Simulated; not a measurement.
# Is ScAgPt in the AlB2 type a stable metal?, part 2 of 3

Question: is the lattice of ScAgPt in the AlB2 type stable, and if so, what are its coupling constant and resistivity?

DFT PBEsol, scalar-relativistic, plane waves, PAW; PAW set soft_1.

So far. Step 2 (Rough relaxation): The largest force is now zero by symmetry and the largest stress component 0.10 GPa. Step 3 (Relaxing cell and atoms): The largest force is now zero by symmetry and the largest stress component 0.0096 GPa. The relaxed cell has a = 4.566, c = 2.888 Å (conventional setting).

The structure was built from a prototype and need not be the compound's stable phase.

### 4. Relaxing tightly for phonons

No force is left; the cell is relaxed once more with another smearing and tight thresholds.

input.yaml reads:

```yaml
crystal:
  lattice:
    - [4.565782824, 0.0, 0.0]
    - [-2.282891412, 3.9540839138, 0.0]
    - [0.0, 0.0, 2.8878430198]
  atoms:
    - { symbol: Sc, position: [0.0, 0.0, 0.0] }
    - { symbol: Ag, position: [0.3333333333, 0.6666666667, 0.5] }
    - { symbol: Pt, position: [0.6666666667, 0.3333333333, 0.5] }
kpoints:
  mp_grid: { grid: [9, 9, 10] }
hamiltonian:
  xc: pbesol
  pseudopotentials: { kind: paw, paw: { folder: soft_1 }, xc_functional: pbe }
scf:
  occupations: { method: methfessel_paxton, width: 0.2 }
output:
  forces: true
  stress: true
  eigenvalues: true
relax:
  adjacent_minimum: "off"
  f_tol: 0.001
  max_steps: 60
  cell: { stress_tol: 0.01 }
```

Command:

```console
$ dft run input.yaml --threads 4 --pin off --max-ram 12288MiB --backend cpu --events-out ev --progress --plain --runs-dir out
```

Numbers of over 12 decimals in the logs are rounded to 6 here.

The log of the run:

```text
[the first part of the log is left out]
  E_paw        = -14200.125800  (= ΣΔE_a)
  E_vpaw       = -992.315630  (= ΣTr[D̂ρ^β])
  E_aug_tail   = 0.001484  (compensation charges beyond the density's cutoff)
  E_ewald      = -6280.210396
  E_core_change = 0.738797  (= ΣΔE_core)
  E_smearing   = 0.000447  (= −TS)
  E_closure    = 0.000000  (closes the sum)
  Σ components = -22020.695045   (vs F -22020.695045, Δ=0.00e0)
[...]
--- Stress (GPa, compression-positive) ---
       -0.001963      -0.000000      -0.000000
       -0.000000      -0.001963       0.000000
       -0.000000       0.000000      -0.001837
  P = ⅓ Tr σ = -0.0019 GPa (-0.019 kbar)
--- Band table (eV; the first three rows and the last of 72) ---
[...]
--- Relaxed structure (3 steps of the walk, 3 accepted, 1 SCFs on fresh bases) ---
[...]
cell:  # Å, volume = 52.1384 Å³
    - [4.565460, 0, 0]
    - [-2.282730, 3.953804, 0]
    - [0, 0, 2.888406]
  atoms:
    - { symbol: Sc, position: [0, 0, 0] }
    - { symbol: Ag, position: [0.333333, 0.666667, 0.5] }
    - { symbol: Pt, position: [0.666667, 0.333333, 0.5] }
```

Elapsed: 10 s, on 4 threads of AMD EPYC 7B13 (Zen 3), shared host; peak memory 0.55 GiB.

Little changed from the start: no atom moved by 0.005 Å and no cell edge by 0.1 %.

This step gave:

* pressure: -0.001921 GPa

The largest force is now zero by symmetry and the largest stress component 0.0020 GPa, small enough for phonons.

### 5. Phonons by linear response: q 2×2×2, k 4×4×6

Couplings are defined for a stable lattice alone, so phonons come first.

input.yaml reads:

```yaml
crystal:
  lattice:
    - [4.5654599149, 0.0, 0.0]
    - [-2.2827299574, 3.9538042662, 0.0]
    - [0.0, 0.0, 2.8884059908]
  atoms:
    - { symbol: Sc, position: [0.0, 0.0, 0.0] }
    - { symbol: Ag, position: [0.3333333333, 0.6666666667, 0.5] }
    - { symbol: Pt, position: [0.6666666667, 0.3333333333, 0.5] }
kpoints:
  mp_grid: { grid: [4, 4, 6] }
hamiltonian:
  xc: pbesol
  pseudopotentials: { kind: paw, paw: { folder: soft_1 }, xc_functional: pbe }
scf:
  occupations: { method: methfessel_paxton, width: 0.2 }
output:
  eigenvalues: true
phonons:
  method: dfpt
  qmesh: [2, 2, 2]
  temperatures: { t_max: 1000, t_step: 50 }
  qpath:
    path:
      - [[0.0, 0.0, 0.0], [0.5, 0.0, 0.0], [0.33333333, 0.33333333, 0.0], [0.0, 0.0, 0.0], [0.0, 0.0, 0.5], [0.5, 0.0, 0.5], [0.33333333, 0.33333333, 0.5], [0.0, 0.0, 0.5]]
      - [[0.5, 0.0, 0.5], [0.5, 0.0, 0.0]]
      - [[0.33333333, 0.33333333, 0.5], [0.33333333, 0.33333333, 0.0]]
    npoints: 10
```

The log of the run:

```text
Warning: phonons: the dynamical matrix that this run interpolates holds no multipole term above the dipole-dipole one, and a site of this crystal is no centre of inversion, so its interpolated transverse optical and acoustic branches and sound speeds can stay off near Gamma, and the density of states and the thermodynamics with them. What a run solves at a wave vector of phonons.qpoints, Gamma apart, where the deck admits one, is free of this, and under fd what a larger phonons.supercell samples
[...]
Crystal: 3 atoms, lattice volume = 52.138 Å³
Basis set: ecut = 420 eV, 1011 PW (Γ), exchange–correlation on 64×64×40 points (8 copies of the dense FFT grid, shifted against one another)
Bands: 29, of which v1, the nominal top of the filled ones, is band 24 counted from 1 (23 counted from 0)
Symmetry: 12 space group operations
k-points: 16 of 96 (time reversal used)
[...]
SCF iter   1: F=—  HF=-22029.605595 eV  |F-HF|=—  |Δ(HF+E_count)|=         —  Δρ=3.33e-1  dr2=1.29e2  ethr=3.10e-3  ⟨swp⟩=4.1  Hψ=1473  notcnv=0
[...]
SCF iter  13: F=-22020.761693 eV  HF=-22020.761693 eV  |F-HF|=3.64e-12  |Δ(HF+E_count)|=  3.64e-12  S|Δr|=    0.00e0  Δρ=9.48e-8  dr2=3.80e-12  ethr=1.00e-12  ⟨swp⟩=5.7  Hψ=1928  notcnv=0
SCF 1 converged in 13 iterations: F = -22020.761693 eV  dr2 = 3.80e-12
[...]
SCF iter   1: F=—  HF=-22020.761693 eV  |F-HF|=—  |Δ(HF+E_count)|=         —  Δρ=1.94e-7  dr2=1.16e-11  ethr=7.21e-9  ⟨swp⟩=3.1  Hψ=2853  notcnv=0
eigensolver tolerance schedule: the retry pair's looser diagonalisation over-reported the residual by 297191.97 of it (diagonalisation noise at 2.24 of the residual, at the tolerance the schedule requests for it); recorded, not acted on — ethr = c·dr2/N_el stays at c = 1.0e-1
[...]
SCF iter   2: F=-22020.761693 eV  HF=-22020.761693 eV  |F-HF|=1.82e-11  |Δ(HF+E_count)|=   4.55e-9  S|Δr|=    0.00e0  Δρ=1.02e-7  dr2=5.92e-12  ethr=1.00e-12  ⟨swp⟩=2.8  Hψ=1914  notcnv=0
SCF 2 converged in 2 iterations: F = -22020.761693 eV  dr2 = 5.92e-12
phonons: the bands overlap, so this run is a metal and interpolates without the dipole-dipole term. If the crystal is really an insulator or semiconductor, its LO-TO splitting is missing
NSCF: frozen V_eff on 16 k-points
[...]
DFPT response loops at q = (0, 0, 0) (fractional): preconditioner auto → Kerker (q_TF=auto, 2.691 Å⁻¹) (partly filled bands, converged f_vac=0.000); β = 1.00, the filter's whole step (`scf.mixing.beta` (0.50) is not read by the response loops under this deck's `scf.mixing.preconditioner`; to damp them name `kerker` or `kerker_dos`, under which they read `scf.mixing.beta`, and type it under 1.00, their step now; both keys bind the ground state too); Broyden in place of MSR1
[...]
SCF converged after 13 iterations
Stability not checked: this state was not tested for a lower state beside it, because cold or Methfessel-Paxton smearing, or corrected tetrahedra, fill the levels in a way that the test cannot read (fill_not_monotonic; see scf.lower_state_search)
Free energy (F): -22020.761693 eV
[...]
Internal energy: -22020.766623 eV  (E = F + TS)
E sigma→0 (E₀):  -22020.762925 eV
Entropy (-TS):   0.004930 eV (1.643 meV/atom)
Fermi energy:    16.841622 eV
[...]
--- Band table (eV; the first three rows and the last of 16) ---
  k-point 0: bands = [... 20 lower, 13.2051, 15.2372, 15.2372, 16.7439, 16.7853, 16.7853, 20.1403, 20.1403, ... 1 higher]
  k-point 1: bands = [... 20 lower, 13.3156, 14.6090, 14.6090, 17.4200, 17.6806, 17.6806, 19.6360, 19.6360, ... 1 higher]
  k-point 2: bands = [... 20 lower, 13.8467, 13.8467, 14.8057, 18.5136, 18.8318, 18.8318, 19.2178, 19.2178, ... 1 higher]
  k-point 15: bands = [... 20 lower, 14.4022, 15.2441, 16.3896, 17.1793, 17.4780, 17.8800, 18.3495, 19.8996, ... 1 higher]
--- Phonons (Γ-DFPT): 6 representative perturbations + reference (Σ response iterations 18) ---
  ASR residual: 7.532e-5 → 0.000e0 eV/Å²; symmetrization residual: 1.223e-5 eV/Å²
  ASR residual per site (eV/Å²): 3.80e-5 2.18e-5 7.53e-5
  Γ frequencies (cm⁻¹): 0.00 0.00 0.00 12.43 144.09 160.99 160.99 202.21 202.21
--- Phonons (arbitrary-q DFPT): 4 irreducible q on the 2×2×2 mesh ---
  q = [0.0000, 0.0000, 0.0000] (star 1, of the zone-centre solve; hermiticity 2.24e-6, symmetrization 2.83e-10): 0.00 0.00 0.00 12.43 144.09 160.99 160.99 202.21 202.21
  q = [0.0000, 0.0000, -0.5000] (star 1, 6 solved perturbations in 132 linear systems a pass and spin channel, the states on 28 of 96 k-point pairs; hermiticity 6.92e-7, symmetrization 3.45e-7): 68.51 68.51 87.91 126.53 126.53 129.56 190.15 190.15 262.47
  q = [0.0000, -0.5000, 0.0000] (star 3, 9 solved perturbations on 28 of 96 k-point pairs; hermiticity 2.43e-5, symmetrization 9.24e-6): 17.67 18.62 44.45 104.89 135.08 144.48 166.04 197.77 209.21
[...]
sum rule: each row above includes the acoustic sum rule's correction from the zone centre's row sums; it moved no ω² by more than (0.48 cm⁻¹)²
  mesh force constants: q→R imaginary residual 1.66e-17; ASR residual 7.532e-5 → 0.000e0 eV/Å²; symmetrization residual 1.066e-14 eV/Å²
  interpolated dispersion: 93 rows × 9 modes
  density of states and harmonic sums: on the 16×16×22 q-mesh, interpolated from the force constants of a 2×2×2 supercell (no non-analytic term)
  largest difference from the sums on the solved wave vectors: F 1.35e-1 eV, S 1.97e-4 and C_V 6.29e-5 eV/K
  zero-point energy: 0.071439 eV/cell   skipped modes (ω ≤ 0): 14, of them read as no rigid motion or as one in doubt: 11 (1.971e-2 modes/cell left out, lowest -37.44 cm⁻¹)   left out of the sums: 2.25e-3 of the cell's modes: C_V's classical limit lies that fraction below 3 k_B per atom; for a crystal, a wire or a layer, F and S can be off by more, and a phonons.interpolated_qmesh denser along its periods is the remedy for the sampling
```

It took 42 s on 4 threads; peak memory 0.6 GiB.

The column dr2 measures how far the density is from self-consistency, as an energy; F and HF (Harris–Foulkes) agree once it is small.

Numbers from this step:

```
share of imaginary modes in the plain interpolation between solved wavevectors : 0.0028
highest frequency, solved or plainly interpolated                              : 299.4 cm⁻¹
```

Solved on the 2×2×2 mesh alone; all other wavevectors are interpolated. The phonon branches at the labelled points (cm⁻¹):

```tsv
point	branch 1	branch 2	branch 3	branch 4	branch 5	branch 6	branch 7	branch 8	branch 9
Γ	0	0	0	12	144	161	161	202	202
halfway	12	16	29	78	145	148	162	200	206
M	18	19	44	105	135	144	166	198	209
halfway	22	25	45	109	134	144	166	197	208
K	23	29	47	120	127	143	166	200	206
halfway	19	21	31	85	143	145	166	196	209
Γ	0	0	0	12	144	161	161	202	202
halfway	41	41	63	95	148	148	195	195	210
A	68	68	88	126	126	130	190	190	262
halfway	63	69	88	95	130	150	181	193	280
L	-37	58	98	106	133	155	171	196	296
halfway	8	48	87	115	130	157	167	197	297
H	40	53	65	124	129	159	161	198	299
halfway	59	64	90	95	130	152	178	194	284
A	68	68	88	126	126	130	190	190	262
jump to L	-37	58	98	106	133	155	171	196	296
halfway	42	58	77	106	134	153	179	203	233
M	18	19	44	105	135	144	166	198	209
jump to H	40	53	65	124	129	159	161	198	299
halfway	32	59	71	122	125	154	181	200	236
K	23	29	47	120	127	143	166	200	206
```

The phonon branches as a text plot (rows in cm⁻¹):

```
    292 |                            ********    *       **
    278 |                          **        **   **       *
    264 |                       ***            **
    250 |                      *                    *       *
    236 |                     *
    222 |                    *                               *
    208 |*****************                           ****     ***
    194 |  ************   *************************** ***********
    180 |                  *      ****       **    ****     * *
    166 |*****************            *******    **   ******  ***
    152 | **          ** ****      ************  *****  ******  *
    138 |****************    *** **  ***       **********
    124 |        **            ******   *********        ********
    110 |     **** **        **       ***   *  * ********
     96 |    *                    ******     **  ***
     82 |   *        *      * ******    *  ** ***   *
     68 |  *          *    * * ******    **  ****    **  ******
     54 | *       *         ***     ***** * **   ***** ****  * **
     40 |   ****** **  *  ***            ****      * *** **** **
     26 | **   ******** ****                          ***    ****
     12 |******       *****             *         *
     -2 |*              *
    -16 |                            *
    -30 |                             **         *
         Γ    M   K     Γ       A     L   H    A|L     M|H      K
```

Lowest modes at the softest wavevector of the mesh. The modes at q = (0.500, 0.000, 0.500) (shares of kinetic energy by element, %) (negative means imaginary):

```tsv
mode	frequency (cm⁻¹)	Sc %	Ag %	Pt %
1	-37.4	64	21	16
2	58.0	0	34	66
3	97.7	3	19	77
4	105.9	0	23	77
5	133.0	100	0	0
6	154.8	33	60	7
```

Displacements in mode 1 (-37.4 cm⁻¹), the largest set to 1, in the home cell:
```
Sc1 1.00 0.58 0.00
Ag2 0.00 0.00 0.42
Pt3 0.00 0.00 0.27
```

Displacements in mode 5 (133.0 cm⁻¹), the largest set to 1, in the home cell:
```
Sc1 -0.58  1.00  0.00
Ag2  0.00  0.00  0.00
Pt3  0.00  0.00  0.00
```

Among the solved wavevectors the lowest mode, translations apart, is -37.4 cm⁻¹, imaginary.

### 6. Phonons: q 3×3×2, k 6×6×8

An imaginary mode on so few k-points may come from the sampling, so the phonons are repeated with another q and k mesh.

input.yaml, as its differences from that of step 5:

```diff
@@ -10,3 +10,3 @@
 kpoints:
-  mp_grid: { grid: [4, 4, 6] }
+  mp_grid: { grid: [6, 6, 8] }
 hamiltonian:
@@ -20,3 +20,3 @@
   method: dfpt
-  qmesh: [2, 2, 2]
+  qmesh: [3, 3, 2]
   temperatures: { t_max: 1000, t_step: 50 }
```

The log of the run:

```text
[...]
Crystal: 3 atoms, lattice volume = 52.138 Å³
Basis set: ecut = 420 eV, 1011 PW (Γ), exchange–correlation on 64×64×40 points (8 copies of the dense FFT grid, shifted against one another)
Bands: 29, of which v1, the nominal top of the filled ones, is band 24 counted from 1 (23 counted from 0)
Symmetry: 12 space group operations
k-points: 35 of 288 (time reversal used)
[...]
SCF iter   1: F=—  HF=-22029.609326 eV  |F-HF|=—  |Δ(HF+E_count)|=         —  Δρ=3.34e-1  dr2=1.29e2  ethr=3.10e-3  ⟨swp⟩=4.0  Hψ=3198  notcnv=0
[...]
SCF iter  13: F=-22020.709608 eV  HF=-22020.709608 eV  |F-HF|=0.00e0  |Δ(HF+E_count)|=  2.18e-11  S|Δr|=    0.00e0  Δρ=3.57e-8  dr2=6.06e-13  ethr=1.00e-12  ⟨swp⟩=5.9  Hψ=4371  notcnv=0
SCF 1 converged in 13 iterations: F = -22020.709608 eV  dr2 = 6.06e-13
[...]
SCF iter   2: F=-22020.709608 eV  HF=-22020.709608 eV  |F-HF|=7.28e-12  |Δ(HF+E_count)|=   3.63e-9  S|Δr|=    0.00e0  Δρ=1.13e-7  dr2=5.72e-12  ethr=1.00e-12  ⟨swp⟩=5.7  Hψ=4019  notcnv=0
SCF 2 converged in 2 iterations: F = -22020.709608 eV  dr2 = 5.72e-12
[...]
SCF converged after 13 iterations
[...]
Free energy (F): -22020.709608 eV
[...]
Internal energy: -22020.704555 eV  (E = F + TS)
E sigma→0 (E₀):  -22020.708344 eV
Entropy (-TS):   -0.005053 eV (-1.684 meV/atom)
Fermi energy:    16.807114 eV
[...]
--- Band table (eV; the first three rows and the last of 35) ---
  k-point 0: bands = [... 20 lower, 13.1981, 15.2573, 15.2573, 16.7044, 16.7672, 16.7672, 20.0963, 20.0963, ... 1 higher]
  k-point 1: bands = [... 20 lower, 13.2814, 14.8414, 14.8414, 17.0971, 17.3371, 17.3371, 19.7776, 19.7776, ... 1 higher]
  k-point 2: bands = [... 20 lower, 14.0028, 14.2080, 14.2080, 18.0551, 18.3403, 18.3403, 19.2581, 19.2581, ... 1 higher]
  k-point 34: bands = [... 20 lower, 14.3255, 15.4777, 16.0223, 17.4581, 17.4705, 17.7237, 18.2926, 20.3395, ... 1 higher]
[...]
ASR residual: 1.818e-5 → 0.000e0 eV/Å²; symmetrization residual: 1.355e-5 eV/Å²
  ASR residual per site (eV/Å²): 1.60e-5 1.82e-5 1.34e-5
  Γ frequencies (cm⁻¹): -35.94 0.00 0.00 0.00 136.91 146.34 146.34 199.18 199.18
--- Phonons (arbitrary-q DFPT): 6 irreducible q on the 3×3×2 mesh ---
[...]
interpolated dispersion: 93 rows × 9 modes
[...]
```

The job ended after 1.9 min (4 threads; peak memory 0.82 GiB; 7.2 min of CPU time).

Numbers from this step:

```
share of imaginary modes in the plain interpolation between solved wavevectors : 0.0285
highest frequency, solved or plainly interpolated                              : 316.7 cm⁻¹
```

Solved on the 3×3×2 mesh alone; all other wavevectors are interpolated. The phonon branches at the labelled points (cm⁻¹):

```tsv
point	branch 1	branch 2	branch 3	branch 4	branch 5	branch 6	branch 7	branch 8	branch 9
Γ	-36	0	0	0	137	146	146	199	199
halfway	-22	2	26	77	140	140	151	192	204
M	-16	17	41	101	122	142	153	185	208
halfway	-5	21	42	104	116	140	143	190	207
K	12	25	43	110	111	130	138	196	203
halfway	-17	9	28	84	134	141	153	191	205
Γ	-36	0	0	0	137	146	146	199	199
halfway	39	39	56	97	126	126	194	194	231
A	71	71	85	88	88	131	190	190	299
halfway	61	65	90	92	109	143	183	194	298
L	-55	60	96	106	111	149	173	198	306
halfway	-62	51	61	108	121	151	170	199	311
H	-56	-51	44	109	132	152	165	200	317
halfway	56	60	82	97	110	146	180	195	300
A	71	71	85	88	88	131	190	190	299
jump to L	-55	60	96	106	111	149	173	198	306
halfway	41	53	70	106	116	140	175	203	239
M	-16	17	41	101	122	142	153	185	208
jump to H	-56	-51	44	109	132	152	165	200	317
halfway	33	35	43	98	123	135	178	200	246
K	12	25	43	110	111	130	138	196	203
```

The phonon branches as a text plot (rows in cm⁻¹):

```
    309 |                            ********    *       **
    293 |                      ******        **** *        *
    277 |                     *                    *        *
    261 |                    *                      *
    246 |
    230 |
    214 |    ****                                    * **    *
    198 |****    **************************************  ********
    182 |   *****          *     *****       ****   *****    **
    166 |                             *******    ***   * ****  *
    151 |********   *******         **********   *** *******    *
    135 |***************** **   ****     **   ***   *    ********
    119 |    ***** **        ***       **  **       *****   *****
    103 |    ********        ***  ************** ****************
     87 |   *        *      *  ******* *     *******
     72 |  *          *    * ** ****          ***   *
     56 | *                   **    *****  ***   *** ***
     40 |    ********  *  * **      *    ***        *** *********
     24 |* **  ******** *****                         ***   *****
      8 |** ***  *** *****                         *    *   *
     -8 |***   **   *  **
    -23 | *****      **   *              *                 *
    -39 |*             ***           *      *     *       *
    -55 |                             ******     *       *
         Γ    M   K     Γ       A     L   H    A|L     M|H      K
```

Lowest modes at the softest wavevector of the mesh. The modes at q = (0.333, 0.333, 0.500) (shares of kinetic energy by element, %) (negative means imaginary):

```tsv
mode	frequency (cm⁻¹)	Sc %	Ag %	Pt %
1	-56.1	82	0	18
2	-51.3	71	29	0
3	44.1	0	36	64
4	109.1	18	0	82
5	131.8	0	0	100
6	151.8	29	71	0
```

Displacements in mode 1 (-56.1 cm⁻¹), the largest set to 1, in the home cell (x, y, z of the real part, then of the imaginary part):
```
Sc1  0.87  0.50  0.00  0.50 -0.87  0.00
Ag2  0.00  0.00  0.00  0.00  0.00  0.00
Pt3  0.00  0.00  0.32  0.00  0.00  0.00
```

Displacements in mode 6 (151.8 cm⁻¹), the largest set to 1, in the home cell (x, y, z of the real part, then of the imaginary part):
```
Sc1  0.00  0.69  0.00 -0.69  0.00  0.00
Ag2  0.00  0.00 -1.00  0.00  0.00  0.00
Pt3  0.00  0.00  0.00  0.00  0.00  0.00
```

The modes has structure finer than the step of the table below, so its rows give means over 10 cm⁻¹, whole bins alone (the curve runs from -71.9 to 335 cm⁻¹). Peaks (cm⁻¹: height): Ag 48.5: 0.0237, 143.2: 0.0191, 199.6: 0.0530; Pt 30.5: 0.0208, 53.6: 0.0251, 102.2: 0.0298, 117.6: 0.0213, 199.6: 0.0233; Sc 117.6: 0.0247, 143.2: 0.0466, 163.7: 0.0121, 194.4: 0.0113, 296.9: 0.0123.

Phonopy on the run's constants, 15x15x19 mesh, Gaussian sigma 2.9 cm⁻¹. Modes against wavenumber; means over each step; values in 1/cm⁻¹/cell:

```tsv
wavenumber (cm⁻¹)	Ag	Pt	Sc
-60	3.6e-4	1.9e-4	0.00166
-50	7.1e-4	3.3e-4	0.00278
-40	7.6e-4	3.7e-4	0.00227
-30	0.00133	0.00126	0.00203
-20	0.00135	0.00269	0.00141
-10	0.00117	0.00342	9.8e-4
0	9.4e-4	0.00300	3.0e-4
10	0.00361	0.00919	0.00148
20	0.00796	0.0162	0.00338
30	0.0109	0.0196	0.00421
40	0.0171	0.0196	0.00541
50	0.0215	0.0237	0.00695
60	0.0168	0.0210	0.00666
70	0.0108	0.0152	0.00631
80	0.00622	0.0157	0.00384
90	0.00789	0.0189	0.00394
100	0.0106	0.0259	0.0114
110	0.00455	0.0205	0.0211
120	0.00249	0.0182	0.0228
130	0.00507	0.00840	0.0207
140	0.0165	0.00645	0.0423
150	0.0121	0.00336	0.0284
160	0.00149	3.9e-4	0.00801
170	0.0136	0.00286	0.00419
180	0.0286	0.00787	0.00748
190	0.0352	0.0114	0.00954
200	0.0468	0.0197	0.00730
210	0.0120	0.00464	0.00487
220	6.2e-4	1.2e-4	0.00591
230	1.1e-4	2.3e-5	0.00152
240	1.9e-4	2.1e-5	0.00567
250	1.4e-4	1.6e-5	0.00386
260	9.1e-5	8.3e-6	0.00480
270	1.1e-4	1.0e-5	0.00539
280	9.3e-5	1.0e-5	0.00627
290	1.2e-4	1.0e-5	0.00932
300	1.3e-4	8.2e-6	0.0106
310	6.1e-5	0	0.00454
320	4.7e-6	0	4.3e-4
330	0	0	0
```

No LO-TO term; unit eigenvectors of the mass-weighted matrix. The modes at Γ (shares of kinetic energy by element, %) (negative means imaginary):

```tsv
mode	frequency (cm⁻¹)	symmetry	Sc %	Ag %	Pt %
1	-35.9	A2''	3	56	41
2	0.0	unnamed	13	31	56
3	0.0	unnamed	13	31	56
4	0.0	unnamed	13	31	56
5	136.9	A2''	84	13	3
6	146.3	E'	72	2	26
7	146.3	E'	72	2	26
8	199.2	E'	15	67	18
9	199.2	E'	15	67	18
```

Displacements in mode 1 (-35.9 cm⁻¹), the largest set to 1:
```
Sc1  0.00  0.00  0.36
Ag2  0.00  0.00  1.00
Pt3  0.00  0.00 -0.63
```

Displacements in mode 8 (199.2 cm⁻¹), the largest set to 1:
```
Sc1  0.00 -0.72  0.00
Ag2  0.00  1.00  0.00
Pt3  0.00 -0.39  0.00
```

Among the solved wavevectors the lowest mode, translations apart, is -56.1 cm⁻¹, imaginary.

[end of part 2 of 3]

[Logs are printed without paths, hosts, clocks, repeated set-up lines and the standing remarks that a program may print on its own settings, such as how far it seeks lower states.]

[Hosts, paths, dates, database ids (printed as entryN), source tags and the programs' standing remarks are cut or masked in the printed files.]
